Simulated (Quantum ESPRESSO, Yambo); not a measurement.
Planning a run of Yambo 5.3.0 on ZrS2 (1T monolayer). The input:

```
HF_and_locXC
gw0
dyson
ppa
em1d
rim_cut
rim_w
RandQpts= 3000000
RandGvec= 100 RL
CUTGeo= "slab z"
RandGvecW= 9 RL
EXXRLvcs= 58 Ry
VXCRLvcs= 232 Ry
Chimod= "HARTREE"
% BndsRnXp
 1 | 100 |
%
NGsBlkXp= 525 RL
% LongDrXp
 1 | 1 | 0 |
%
% GbndRnge
 1 | 100 |
%
DysSolver= "n"
ExtendOut
PPAPntXp= 27.21138 eV
% QPkrange
 1 | 1 | 11 | 14 |
 4 | 4 | 11 | 14 |
%
```

```sh
OMP_NUM_THREADS=2 mpirun -n 4 yambo -F gw7.in -J gw7 -C gw7 > gw7.log
```

The stored states that it reads are on a 6×6×1 mesh. The cell holds 3 atoms: 1 Zr and 2 S. Its edges and angles: a = 3.652 Å, b = 3.652 Å, c = 16.000 Å, α = 90.0°, β = 90.0°, γ = 120.0°. It derives from  (ZrS2_1t-mono). Vacuum lies along c.

**Question.** How long will it take on 4 MPI ranks of Arm Neoverse V2, shared host, and how much memory?

It took 1.7 min; on shared hardware allow 50 s to 3.4 min. Peak host memory was 2.2 GiB.

The screening grows as filled bands × empty bands × pairs of k points, times the square of the screening basis for the matrix.

[Paths, hosts, dates, memory and timing lines, banners, echoed tables and standing remarks are left out of the program output.]

[Logs are printed without paths, hosts, clocks, repeated set-up lines and the standing remarks that a program may print on its own settings, such as how far it seeks lower states.]

[Runs of the session that timed out or met a known fault of the program may be left out.]

[Hosts, paths, dates, database ids (printed as entryN), source tags and the programs' standing remarks are cut or masked in the printed files.]

[This study's Quantum ESPRESSO runs used version 7.5.]
